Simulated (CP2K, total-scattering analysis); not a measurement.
# MgCl2: neutron diffraction with isotope substitution

Two samples of MgCl2 (Mg 33.3, Cl 66.7 atom %; 1050 K, fixed volume; ρ₀ = 0.0317 Å⁻³) differ only in the isotope of Cl: 35Cl (b = 11.7 fm) and 37Cl (b = 3.08 fm). Other lengths: Mg 5.375 fm. The data are simulated by ab initio molecular dynamics with CP2K (LDA, Gaussian and plane waves, DZVP-MOLOPT-SR basis, GTH potentials, 400 Ry, CSVR thermostat, no spin, fixed volume). The average runs over 0.81 ps of 72 atoms, so shells between rare elements are rough. Mean temperature 1046 K, largest m.s.d. 0.71 Å², energy drift -8 meV an atom (last third less first, no steady trend); the first quarter of the run is discarded. Preparation: a classical melt of SiO2 with the elements renamed and the cell rescaled, then 0.4 ps at 1210 K with a cheaper basis (mean temperature of the first stage 1354 K), too short to forget the start in full. So short a stretch relaxes bonds and nearest shells but still remembers its start. It is a melt by its history, in a run too short to show flow. The partials come from the cell's reciprocal vectors below 4 Å⁻¹ and from g(r) above; absorption, incoherent and inelastic scattering are left out. F(Q) = Σ ci cj bi bj (Sij − 1), in barn per steradian and atom:

```
Q (Å⁻¹)    35Cl    37Cl  difference
    0.6  -0.736  -0.104      -0.632
    0.9  -0.646  -0.068      -0.578
    1.2  -0.638  -0.038      -0.600
    1.5  -0.624  -0.059      -0.565
    1.8  -0.202  -0.058      -0.145
    2.1   0.545  -0.008       0.553
    2.4  -0.148  -0.027      -0.120
    2.7  -0.149  -0.012      -0.137
    3.0  -0.066   0.018      -0.084
    3.3   0.115   0.042       0.073
    3.6   0.212   0.048       0.163
    3.9   0.143   0.011       0.131
    4.2  -0.081  -0.031      -0.050
    4.5  -0.172  -0.037      -0.135
    4.8  -0.121  -0.022      -0.099
    5.1  -0.031  -0.004      -0.027
    5.4   0.048   0.013       0.036
    5.7   0.085   0.018       0.067
    6.0   0.074   0.015       0.059
    6.3   0.036   0.008       0.028
    6.6  -0.015  -0.002      -0.013
    6.9  -0.047  -0.008      -0.039
    7.2  -0.049  -0.011      -0.038
    7.5  -0.033  -0.012      -0.022
    7.8  -0.001  -0.003       0.002
    8.1   0.023   0.006       0.017
    8.4   0.026   0.008       0.018
    8.7   0.027   0.009       0.019
    9.0   0.016   0.004       0.011
    9.3  -0.011  -0.004      -0.007
    9.6  -0.018  -0.005      -0.013
    9.9  -0.012  -0.003      -0.009
   10.2  -0.013  -0.004      -0.009
   10.5  -0.009  -0.002      -0.007
   10.8   0.006   0.002       0.004
```

The first difference in real space, ΔG(r), in barn (from the pair functions, so without the broadening of a finite Q range):

first difference G(r), r (Å) and value: 1.70 -0.760, 1.78 -0.760, 1.86 -0.760, 1.94 -0.759, 2.02 -0.737, 2.10 -0.617, 2.18 -0.246, 2.26 0.291, 2.34 0.560, 2.42 0.485, 2.50 0.198, 2.58 -0.126, 2.66 -0.380, 2.74 -0.503, 2.82 -0.550, 2.90 -0.554, 2.98 -0.460, 3.06 -0.380, 3.14 -0.205, 3.22 -0.017, 3.30 0.172, 3.38 0.344, 3.46 0.454, 3.54 0.539, 3.62 0.418, 3.70 0.521, 3.78 0.562, 3.86 0.518, 3.94 0.468, 4.02 0.345, 4.10 0.288, 4.18 0.227, 4.26 0.123, 4.34 0.034, 4.42 0.010, 4.50 -0.001, 4.58 -0.169, 4.66 -0.186, 4.74 -0.169, 4.82 -0.210, 4.90 -0.205

**Question.** Which pairs survive in the difference, and what is the first shell of Cl?

Pairs without Cl cancel. ΔG(r) = Σ W [g(r) − 1] with W = 2 c(Cl) c(j) b(j) Δb, and c(Cl)² (b₁² − b₂²) for Cl–Cl: Cl–Mg 0.2059, Cl–Cl 0.5662 barn. At small r, ΔG → −ΣW = -0.772; in this finite cell the Cl–Cl term carries (N − 1)/N with N = 48 atoms of Cl, which gives -0.760.

The first feature, at 2.36 Å, is Cl–Mg. n = 4πρ₀ c(Mg)/W ∫ r² [ΔG − ΔG(0)] dr up to 3.24 Å gives 3.0 Mg around each Cl; the coordinates give 2.17 up to 3.24 Å; other pairs of Cl reach into the range with their own weights.

Shells of Cl from the coordinates: Mg–Cl at 2.36 Å, 2.2 neighbours to 3.24 Å; Cl–Cl at 3.56 Å, 11.6 neighbours to 5.14 Å, a soft count (first peaks with a usable minimum only).

Measured cost of this study's runs, whether or not they are used above (CP2K, dynamics, LDA, MgCl2, 72 atoms), all on 8 MPI ranks of Arm Neoverse V2, shared host:

| basis | wall time |
| --- | --- |
| SZV | 14 min |
| DZVP | 40 min |

[Logs are printed without paths, hosts, clocks, repeated set-up lines and the standing remarks that a program may print on its own settings, such as how far it seeks lower states.]
